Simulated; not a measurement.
# Simulated STM of Co(0001)-(2x1)-As, fcc site

Aim: Tersoff-Hamann images and vacuum spectra of Co(0001)-(2x1)-As, fcc site.

Method: plane-wave DFT, LDA, built-in PAW, in the first sound run; inputs show where later runs differ.

### Step 1. Starting point

The cell holds 9 atoms: 8 Co and 1 As. Cell: a = 5.020 Å, b = 2.510 Å, c = 25.142 Å, α = 90.0°, β = 90.0°, γ = 60.0°. Vacuum lies along c.

### Step 2. Relaxing the slab

The structure is relaxed first, because levels and dipoles at a surface follow the positions of the outer atoms.

Input file input.yaml:

```yaml
crystal:
  lattice:
    - [5.02, 0.0, 0.0]
    - [1.255, 2.1737237635, 0.0]
    - [0.0, 0.0, 25.1421596211]
  atoms:
    - { symbol: Co, position: [0.33333333, 0.66666667, 0.3380775609], spin: 1.7 }
    - { symbol: Co, position: [0.83333333, 0.66666667, 0.3380775609], spin: 1.7 }
    - { symbol: Co, position: [0.0, 0.0, 0.4190415684], spin: 1.7 }
    - { symbol: Co, position: [0.5, 0.0, 0.4190415684], spin: 1.7 }
    - { symbol: Co, position: [0.33333333, 0.66666667, 0.5000055759], spin: 1.7 }
    - { symbol: Co, position: [0.83333333, 0.66666667, 0.5000055759], spin: 1.7 }
    - { symbol: Co, position: [0.0, 0.0, 0.5809695834], spin: 1.7 }
    - { symbol: Co, position: [0.5, 0.0, 0.5809695834], spin: 1.7 }
    - { symbol: As, position: [0.1666666667, 0.3333333333, 0.6619224391] }
magnetization:
  spin_polarized: true
kpoints:
  mp_grid: { grid: [7, 13, 1] }
hamiltonian:
  xc: lda
scf:
  occupations: { method: fermi_dirac, width: 0.1 }
  convergence: { dr2_threshold: 1.0e-08 }
efield:
  axis: 3
  dipole_correction: true
  ramp_position: 0.97
  ramp_width: 0.06
relax:
  f_tol: 0.015
  max_steps: 90
  constraints: [{ sites: [0, 1, 2, 3] }]
output:
  write_potential: true
  write_density: true
  volumetric_format: npy
```

Run with:

```sh
$ dft run input.yaml --threads 4 --pin off --max-ram 12288MiB --backend cpu --events-out ev --progress --plain --runs-dir out
```

Numbers of over 12 decimals in the logs are rounded to 6 here.

Output:

```text
Warning: crystal.symmetry: narrowed to the stabiliser of the k-point mesh — unitary ops 2 → 1; excluded 1 operation that carries a point of the 7×13×1 mesh (shift [0, 0, 0]) off the mesh (the run samples exactly the mesh kpoints.mp_grid names, as under crystal.symmetry.detect: false, and its converged state has the mesh's symmetry, not the crystal's; ε∞, the Born charges and the force constants of a linear response (`dielectric:` by the response, `phonons.method: dfpt`) are averaged over those of the crystal's operations that the state keeps within a tolerance, where `mesh_tensors`, `unaveraged_element` or `gamma_mean_max_change_ev_ang2` stands beside them; [rest of the remark cut]
Engine: dft, aarch64-unknown-linux-gnu
Pseudopotentials: kind: paw
Pseudopotential: Co, paw, valence charge 17, recommended cutoff 420 eV (normal), Co.paw
Pseudopotential: As, paw, valence charge 15, recommended cutoff 420 eV (normal), As.paw
Functional definition: SPW92
  exchange = slater_x
  correlation = pw_c
Crystal: 9 atoms, lattice volume = 274.354 Å³
Basis set: ecut = 420 eV, 5391 PW (Γ)
Bands: 99, of which v1, the nominal top of the filled ones, is band 76 counted from 1 (75 counted from 0)
Symmetry: 1 space group operations
k-points: 46 of 91 (time reversal used)
Non-local potential: Co, projectors of the file, l = 0: 3, l = 1: 2, l = 2: 3, l = 3: 1
Non-local potential: As, projectors of the file, l = 0: 2, l = 1: 2, l = 2: 3, l = 3: 1
PAW form: soft (Blöchl's): semilocal exchange-correlation on the pseudo side does not see the compensation charge
PAW frozen core: Co, regenerated for the run's functional, and the local potential with it (the file was generated under x = pbe(κ = 0.804, μ = 0.219515), c = pbe(β = 0.066725))
PAW frozen core: As, regenerated for the run's functional, and the local potential with it (the file was generated under x = pbe(κ = 0.804, μ = 0.219515), c = pbe(β = 0.066725))
PAW one-centre angular grid: Co, 590 points (default); XC on 64 Gauss nodes
PAW one-centre angular grid: As, 590 points (default); XC on 64 Gauss nodes
Initial density: superposition of atomic densities (neutral atoms: chi_scale 0, normalization atom)
Starting moments: Σ|m| = 13.6 μB on 8 of 9 sites
Initial wavefunctions: pseudopotential atomic-orbital guess
Functional: x = slater, c = lda
SCF iter   1: F=—  HF=-45269.408407 eV  |F-HF|=—  |Δ(HF+E_count)|=         —  Δρ=4.53e-2 (↑1.78e-2 ↓4.53e-2)  dr2=2.56e1  dr2_m=7.18e-1  M=12.905 μB ∫|m|=13.458 μB  β_m=1.00  ethr=3.10e-3  p=0.000 e·Å  D=1.13e-6 V/Å  ΔV_dip=-0.00 eV  dr2_dipole=3.67e0  V_vac-E_F(+/−)=7.55/7.55 eV  ⟨swp⟩=10.1  Hψ=46068  notcnv=0  defer=385
Mixer restart at iter 1: flushing history
efield: sawtooth ramp at fractional position 0.9700 (set: `efield.ramp_position`, or a place that a band, a saddle search or an elastic batch's reference lends), width 0.0600; the density the first Hamiltonian is built on has a dipole p = 0.000 e·Å; the dipole correction subtracts the counter field D = 1.13e-6 V/Å, which shifts the + side's vacuum level by -0.00 eV against the − side's; the planar-averaged density in the ramp window peaks in size at 1.6e-5 e/Å³
preconditioner: auto → LDOS  [metal: Δε(μ)=0.002 eV  Ē_g=7.232 eV  σ=0.100 eV  W_gap=0.00  n_scr=52 (ndim 8)  ℏωp=19.7 eV  f_vac=0.556  D(μ)=9.86/eV (n_scr^D=60)]
spin=Collinear: LDOS preconditioning applied to the charge; magnetization (m = ρ↑ − ρ↓) channel mixes plain (no charge-response kernel on spin).
SCF iter   2: F=—  HF=-45266.816537 eV  |F-HF|=—  |Δ(HF+E_count)|=    2.59e0  Δρ=1.29e-2 (↑1.29e-2 ↓6.00e-3)  dr2=3.11e0  dr2_m=9.39e-2  M=12.909 μB ∫|m|=13.813 μB  β_m=0.32  ethr=3.10e-3  p=0.037 e·Å  D=2.47e-2 V/Å  ΔV_dip=-0.62 eV  dr2_dipole=6.62e-1  V_vac-E_F(+/−)=6.11/6.73 eV  ⟨swp⟩=2.7  Hψ=15699  notcnv=0  defer=650
density mixer auto → msr1: a metal under ldos (density of states about μ 2.92 of a free-electron gas's, 52 screened modes)
SCF iter   3: F=—  HF=-45269.760512 eV  |F-HF|=—  |Δ(HF+E_count)|=    2.94e0  Δρ=4.40e-3 (↑4.40e-3 ↓3.46e-3)  dr2=2.59e-1  dr2_m=1.76e-2  M=12.921 μB ∫|m|=13.839 μB  β_m=0.40  ethr=2.06e-3  p=0.053 e·Å  D=3.47e-2 V/Å  ΔV_dip=-0.87 eV  dr2_dipole=2.25e-2  V_vac-E_F(+/−)=5.35/6.22 eV  ⟨swp⟩=2.8  Hψ=13235  notcnv=0  defer=690
SCF iter   4: F=—  HF=-45271.751347 eV  |F-HF|=—  |Δ(HF+E_count)|=         —  Δρ=5.17e-3 (↑4.89e-3 ↓5.17e-3)  dr2=2.21e-1  dr2_m=5.40e-2  M=12.919 μB ∫|m|=13.885 μB  β_m=0.40  ethr=1.72e-4  p=0.056 e·Å  D=3.72e-2 V/Å  ΔV_dip=-0.94 eV  dr2_dipole=1.01e-1  V_vac-E_F(+/−)=4.83/5.76 eV  ⟨swp⟩=3.1  Hψ=18540  notcnv=0  defer=706
SCF iter   5: F=—  HF=-45272.136491 eV  |F-HF|=—  |Δ(HF+E_count)|=   3.85e-1  Δρ=3.75e-3 (↑3.40e-3 ↓3.75e-3)  dr2=8.98e-2  dr2_m=2.49e-2  M=12.819 μB ∫|m|=13.777 μB  β_m=0.70  ethr=1.46e-4  p=0.050 e·Å  D=3.32e-2 V/Å  ΔV_dip=-0.83 eV  dr2_dipole=3.95e-2  V_vac-E_F(+/−)=4.82/5.66 eV  ⟨swp⟩=1.6  Hψ=10121  notcnv=0  defer=690
SCF iter   6: F=—  HF=-45272.525495 eV  |F-HF|=—  |Δ(HF+E_count)|=   3.89e-1  Δρ=1.77e-3 (↑1.77e-3 ↓1.21e-3)  dr2=3.32e-3  dr2_m=4.74e-3  M=12.607 μB ∫|m|=13.568 μB  β_m=0.85  ethr=5.94e-5  p=0.037 e·Å  D=2.41e-2 V/Å  ΔV_dip=-0.61 eV  dr2_dipole=1.11e-5  V_vac-E_F(+/−)=4.79/5.40 eV  ⟨swp⟩=2.2  Hψ=16343  notcnv=0  defer=712
SCF iter   7: F=—  HF=-45272.534663 eV  |F-HF|=—  |Δ(HF+E_count)|=   9.17e-3  Δρ=1.26e-3 (↑1.14e-3 ↓1.26e-3)  dr2=1.13e-2  dr2_m=1.57e-4  M=12.583 μB ∫|m|=13.553 μB  β_m=0.85  ethr=2.20e-6  p=0.037 e·Å  D=2.46e-2 V/Å  ΔV_dip=-0.62 eV  dr2_dipole=2.69e-5  V_vac-E_F(+/−)=4.77/5.38 eV  ⟨swp⟩=3.0  Hψ=19838  notcnv=0  defer=710
SCF iter   8: F=—  HF=-45272.533337 eV  |F-HF|=—  |Δ(HF+E_count)|=   1.33e-3  Δρ=4.69e-4 (↑4.69e-4 ↓4.63e-4)  dr2=1.49e-3  dr2_m=4.34e-5  M=12.559 μB ∫|m|=13.535 μB  β_m=0.67  ethr=2.20e-6  p=0.034 e·Å  D=2.27e-2 V/Å  ΔV_dip=-0.57 eV  dr2_dipole=5.56e-6  V_vac-E_F(+/−)=4.77/5.34 eV  ⟨swp⟩=2.4  Hψ=17046  notcnv=0  defer=710
SCF iter   9: F=—  HF=-45272.532951 eV  |F-HF|=—  |Δ(HF+E_count)|=   3.86e-4  Δρ=1.63e-4 (↑1.63e-4 ↓1.01e-4)  dr2=1.47e-4  dr2_m=1.64e-5  M=12.562 μB ∫|m|=13.538 μB  β_m=0.57  ethr=9.85e-7  p=0.034 e·Å  D=2.26e-2 V/Å  ΔV_dip=-0.57 eV  dr2_dipole=3.96e-5  V_vac-E_F(+/−)=4.76/5.33 eV  ⟨swp⟩=2.6  Hψ=16240  notcnv=0  defer=710
[...]
density mixer auto → msr1: a metal under ldos (density of states about μ 2.89 of a free-electron gas's, 52 screened modes)
SCF iter   3: F=—  HF=-45272.987083 eV  |F-HF|=—  |Δ(HF+E_count)|=   5.37e-5  Δρ=1.18e-4 (↑8.49e-5 ↓1.18e-4)  dr2=3.95e-5  dr2_m=1.06e-5  M=11.824 μB ∫|m|=12.737 μB  β_m=0.62  ethr=1.34e-7  p=0.029 e·Å  D=1.94e-2 V/Å  ΔV_dip=-0.49 eV  dr2_dipole=1.67e-6  V_vac-E_F(+/−)=4.85/5.34 eV  ⟨swp⟩=2.0  Hψ=13849  notcnv=0  defer=731
SCF iter   4: F=—  HF=-45272.987097 eV  |F-HF|=—  |Δ(HF+E_count)|=   1.36e-5  Δρ=5.01e-5 (↑5.01e-5 ↓4.67e-5)  dr2=1.26e-5  dr2_m=3.37e-6  M=11.823 μB ∫|m|=12.736 μB  β_m=0.64  ethr=2.62e-8  p=0.029 e·Å  D=1.92e-2 V/Å  ΔV_dip=-0.48 eV  dr2_dipole=4.62e-7  V_vac-E_F(+/−)=4.86/5.34 eV  ⟨swp⟩=2.0  Hψ=16112  notcnv=0  defer=731
SCF iter   5: F=—  HF=-45272.987098 eV  |F-HF|=—  |Δ(HF+E_count)|=   1.37e-6  Δρ=3.94e-5 (↑3.94e-5 ↓2.78e-5)  dr2=3.68e-6  dr2_m=1.90e-6  M=11.823 μB ∫|m|=12.735 μB  β_m=0.67  ethr=8.33e-9  p=0.029 e·Å  D=1.92e-2 V/Å  ΔV_dip=-0.48 eV  dr2_dipole=1.23e-7  V_vac-E_F(+/−)=4.86/5.34 eV  ⟨swp⟩=2.9  Hψ=17600  notcnv=0  defer=731
SCF iter   6: F=—  HF=-45272.987099 eV  |F-HF|=—  |Δ(HF+E_count)|=   8.74e-7  Δρ=2.22e-5 (↑2.22e-5 ↓1.26e-5)  dr2=2.64e-6  dr2_m=2.64e-7  M=11.823 μB ∫|m|=12.736 μB  β_m=0.58  ethr=2.44e-9  p=0.029 e·Å  D=1.92e-2 V/Å  ΔV_dip=-0.48 eV  dr2_dipole=1.39e-9  V_vac-E_F(+/−)=4.86/5.34 eV  ⟨swp⟩=2.9  Hψ=18969  notcnv=0  defer=731
SCF iter   7: F=—  HF=-45272.987098 eV  |F-HF|=—  |Δ(HF+E_count)|=   7.04e-7  Δρ=5.57e-6 (↑5.57e-6 ↓3.27e-6)  dr2=1.51e-7  dr2_m=1.71e-8  M=11.823 μB ∫|m|=12.735 μB  β_m=0.62  ethr=1.75e-9  p=0.029 e·Å  D=1.92e-2 V/Å  ΔV_dip=-0.48 eV  dr2_dipole=1.14e-8  V_vac-E_F(+/−)=4.86/5.34 eV  ⟨swp⟩=2.0  Hψ=12889  notcnv=0  defer=731
SCF iter   8: F=—  HF=-45272.987098 eV  |F-HF|=—  |Δ(HF+E_count)|=   1.27e-8  Δρ=3.36e-6 (↑3.36e-6 ↓1.75e-6)  dr2=3.05e-8  dr2_m=7.88e-9  M=11.823 μB ∫|m|=12.735 μB  β_m=0.58  ethr=1.00e-10  p=0.029 e·Å  D=1.92e-2 V/Å  ΔV_dip=-0.48 eV  dr2_dipole=1.76e-10  V_vac-E_F(+/−)=4.86/5.34 eV  ⟨swp⟩=3.1  Hψ=18751  notcnv=0  defer=731
SCF iter   9: F=—  HF=-45272.987098 eV  |F-HF|=—  |Δ(HF+E_count)|=   4.34e-9  Δρ=9.10e-7 (↑6.98e-7 ↓9.10e-7)  dr2=1.02e-8  dr2_m=8.49e-10  M=11.823 μB ∫|m|=12.735 μB  β_m=0.55  ethr=2.02e-11  p=0.029 e·Å  D=1.92e-2 V/Å  ΔV_dip=-0.48 eV  dr2_dipole=2.31e-9  V_vac-E_F(+/−)=4.86/5.34 eV  ⟨swp⟩=2.5  Hψ=16926  notcnv=0  defer=731
SCF iter  10: F=—  HF=-45272.987098 eV  |F-HF|=—  |Δ(HF+E_count)|=   1.72e-9  Δρ=7.20e-7 (↑7.20e-7 ↓3.96e-7)  dr2=9.01e-10  dr2_m=5.51e-10  M=11.823 μB ∫|m|=12.735 μB  β_m=0.65  ethr=6.77e-12  p=0.029 e·Å  D=1.92e-2 V/Å  ΔV_dip=-0.48 eV  dr2_dipole=2.36e-11  V_vac-E_F(+/−)=4.86/5.34 eV  ⟨swp⟩=2.3  Hψ=14177  notcnv=0  defer=731
SCF iter  11: F=-45272.987098 eV  HF=-45272.987098 eV  |F-HF|=3.59e-9  |Δ(HF+E_count)|=   1.09e-9  Δρ=8.79e-7 (↑3.89e-7 ↓8.79e-7)  dr2=4.27e-9  dr2_m=2.06e-10  M=11.823 μB ∫|m|=12.735 μB  ethr=1.00e-12  p=0.029 e·Å  D=1.92e-2 V/Å  ΔV_dip=-0.48 eV  dr2_dipole=1.48e-10  V_vac-E_F(+/−)=4.86/5.34 eV  ⟨swp⟩=5.7  Hψ=54684  notcnv=0
SCF 5 converged in 11 iterations: F = -45272.987098 eV  dr2 = 4.27e-9
relax step   5: F+E_penalty+E_count = -45272.98709839 eV  Δ(F+E_penalty+E_count) = -7.375e-4 eV  max|allowed force component| = 7.225e-3 eV/Å  Δτ_max = 0.0118 Å  (11 SCF iters, accepted)
NSCF: frozen V_eff on 46 k-points
the band table was solved once a step of the walk had ended and its energy, with any forces and stress, was formed, with the checks that follow a solve (46553 applications of the Hamiltonian). They found nothing against the state; the energy, forces and stress were not computed again (output.eigenvalues in the input reference)
WARN: The output density's exchange-correlation potential varies sharply where the density is thin. Do not read a vacuum level from v_tot or v_xc, or from such a field of the output density. On a cell that repeats whose density bears no net charge and no dipole along the vacuum's axis use v_es (v_loc + v_h of the components); under efield.dipole_correction with no amplitude use v_es + v_field, which holds any externa [...]
SCF converged after 11 iterations
Magnetization: 11.8228 μB (81.4114 up, 69.5886 down)
Absolute magnetization: 12.7388 μB (∫|ρ↑−ρ↓|, with the PAW one-centre terms)
Spin contamination: 0.1943 ħ² per cell (⟨S²⟩ above its minimum at these occupations)
Per-site moments (μB) at R_I (Å): [(1.762183, 1.030734), (1.759612, 1.030734), (1.639263, 0.982989), (1.645202, 0.983166), (1.578823, 0.984112), (1.496776, 0.982989), (1.061123, 0.967366), (1.251716, 0.948849), (-0.030682, 0.948849)]
Free energy (F): -45272.987098 eV
Harris-Foulkes:  -45272.987098 eV  (|F-HF|=3.59e-9)
Internal energy: -45272.661326 eV  (E = F + TS)
E sigma→0 (E₀):  -45272.824212 eV
Entropy (-TS):   -0.325772 eV (-36.197 meV/atom)
Fermi energy:    3.499272 eV
Dipole field:    D = 0.019205 V/Å  (p = 0.029118 e·Å, saw-weighted, corrected)
Work function:   Φ+ = 4.8574 eV   Φ− = 5.3402 eV
Levels:          The Fermi level and band energies are counted from a zero that moves with the ramp; work functions are not
--- Per-component energies (eV) ---
  E_band       = -4314.897868
  E_kinetic    = 3735.812232
  E_local      = -363044.243256  (includes V_loc(G=0)·N_el)
  E_nonlocal   = 3016.341938
  E_hartree    = 178690.005924
  E_xc         = -1336.890154
  E_vxc        = -1712.546472  (∫ρ·V_xc dr)
  E_paw        = -13376.794247  (= ΣΔE_a)
  E_vpaw       = -3692.145893  (= ΣTr[D̂ρ^β])
  E_aug_tail   = 0.000237  (compensation charges beyond the density's cutoff)
  E_efield     = 0.000280  (sawtooth field / dipole correction)
  E_vefield    = 1.869095  (∫n·V_field dr)
  E_ewald      = 147037.684487
  E_core_change = 5.421235  (= ΣΔE_core)
  E_smearing   = -0.325772  (= −TS)
  E_closure    = -0.000000  (closes the sum)
  Σ components = -45272.987098   (vs F -45272.987098, Δ=0.00e0)
--- Forces (eV/Å), atoms counted from 1 ---
  atom   1  Co     0.00483937    -0.00334085     0.92618757
  atom   2  Co    -0.00325014     0.00134876     0.92539524
  atom   3  Co     0.05452528    -0.03136656    -0.96195348
  atom   4  Co    -0.05518329     0.03274938    -0.88926466
  atom   5  Co     0.00598286    -0.00342765     0.00389637
  atom   6  Co    -0.00111405     0.00059290    -0.00693881
  atom   7  Co    -0.00317846     0.00190896     0.00007298
  atom   8  Co    -0.00722543     0.00420018    -0.00179186
  atom   9  As     0.00461464    -0.00267232     0.00403825
  max |Σ_I F_I| component: 3.58e-4 eV/Å
--- Band table (eV; the first three rows and the last of 92) ---
  k-point 0 ↑: bands = [... 72 lower, 2.5348, 2.6264, 2.6454, 2.8242, 2.8462, 2.8541, 2.9144, 3.0089, ... 19 higher]
  k-point 1 ↑: bands = [... 72 lower, 2.3608, 2.5039, 2.5900, 2.6483, 2.7169, 2.8430, 2.8651, 2.9517, ... 19 higher]
  k-point 2 ↑: bands = [... 72 lower, 2.1504, 2.2769, 2.4256, 2.6234, 2.6815, 2.7714, 2.8555, 2.9098, ... 19 higher]
  k-point 45 ↓: bands = [... 72 lower, 3.5814, 3.6013, 3.8174, 3.8491, 3.9647, 4.0017, 4.1405, 4.2302, ... 19 higher]
--- Relaxed structure (5 steps of the walk, 5 accepted, 0 SCFs on fresh bases) ---
  F+E_penalty+E_count = -45272.98709839 eV   max|allowed force component| = 7.225e-3 eV/Å
  atoms:
    - { symbol: Co, position: [0.333333, 0.666667, 0.3380775609] }
    - { symbol: Co, position: [0.833333, 0.666667, 0.3380775609] }
    - { symbol: Co, position: [0.0, 0.0, 0.419042] }
    - { symbol: Co, position: [0.500000, 0.0, 0.419042] }
    - { symbol: Co, position: [0.334050, 0.666198, 0.496218] }
    - { symbol: Co, position: [0.833388, 0.666773, 0.494297] }
    - { symbol: Co, position: [-0.010911, 0.011022, 0.570391] }
    - { symbol: Co, position: [0.503768, -0.00356894, 0.571396] }
    - { symbol: As, position: [0.171535, 0.328491, 0.642600] }
```

Elapsed: 12 min, on 4 threads of Arm Neoverse V1, shared host; peak memory 2.1 GiB.

Step by step:

| step | energy less that of the first step (eV) | largest force component (eV/Å) |
| --- | --- | --- |
| 1 | 0.0000 | 1.5714 |
| 2 | -0.2790 | 1.0051 |
| 3 | -0.4247 | 0.1951 |
| 4 | -0.4533 | 0.0796 |
| 5 | -0.4540 | 0.0072 |

The atoms that moved most (Å):

| atom | dx | dy | dz | length |
| --- | --- | --- | --- | --- |
| As9 | 0.018 | -0.011 | -0.486 | 0.486 |
| Co7 | -0.041 | 0.024 | -0.266 | 0.270 |
| Co8 | 0.014 | -0.008 | -0.241 | 0.241 |
| Co6 | 0.000 | 0.000 | -0.144 | 0.144 |
| Co5 | 0.003 | -0.001 | -0.095 | 0.095 |

The relaxed structure:

```cif
data_structure
_symmetry_space_group_name_H-M 'P 1'
_symmetry_Int_Tables_number 1
_cell_length_a 5.0200
_cell_length_b 2.5100
_cell_length_c 25.1422
_cell_angle_alpha 90.000
_cell_angle_beta 90.000
_cell_angle_gamma 60.000
_cell_volume 274.35
loop_
_atom_site_label
_atom_site_type_symbol
_atom_site_fract_x
_atom_site_fract_y
_atom_site_fract_z
_atom_site_occupancy
Co1 Co 0.33333 0.66667 0.33808 1
Co2 Co 0.83333 0.66667 0.33808 1
Co3 Co 0.00000 0.00000 0.41904 1
Co4 Co 0.50000 0.00000 0.41904 1
Co5 Co 0.33405 0.66620 0.49622 1
Co6 Co 0.83339 0.66677 0.49430 1
Co7 Co 0.98909 0.01102 0.57039 1
Co8 Co 0.50377 0.99643 0.57140 1
As9 As 0.17154 0.32849 0.64260 1
```

This step gave:

```yaml
energy_at_zero_smearing: -45272.8242 eV
total_moment: 11.82 μB
work_function_upper_face: 4.857 eV
work_function_lower_face: 5.340 eV
dipole_along_the_normal: 0.02912 e·Å
step_between_the_vacuum_levels: -0.4828 eV
```

Site moment by atom:

| atom | site moment (μB) |
| --- | --- |
| Co1 | 1.76 |
| Co2 | 1.76 |
| Co3 | 1.64 |
| Co4 | 1.65 |
| Co5 | 1.58 |
| Co6 | 1.50 |
| Co7 | 1.06 |
| Co8 | 1.25 |
| As9 | -0.03 |

The relaxation took 5 steps and lowered the energy by 0.45 eV; the largest force on the free atoms ends at 0.0072 eV/Å.

The work function of the upper face is 4.86 eV.

(Part 1 of 3 ends here.)

[Logs are printed without paths, hosts, clocks, repeated set-up lines and the standing remarks that a program may print on its own settings, such as how far it seeks lower states.]

[Hosts, paths, dates, database ids (printed as entryN), source tags and the programs' standing remarks are cut or masked in the printed files.]
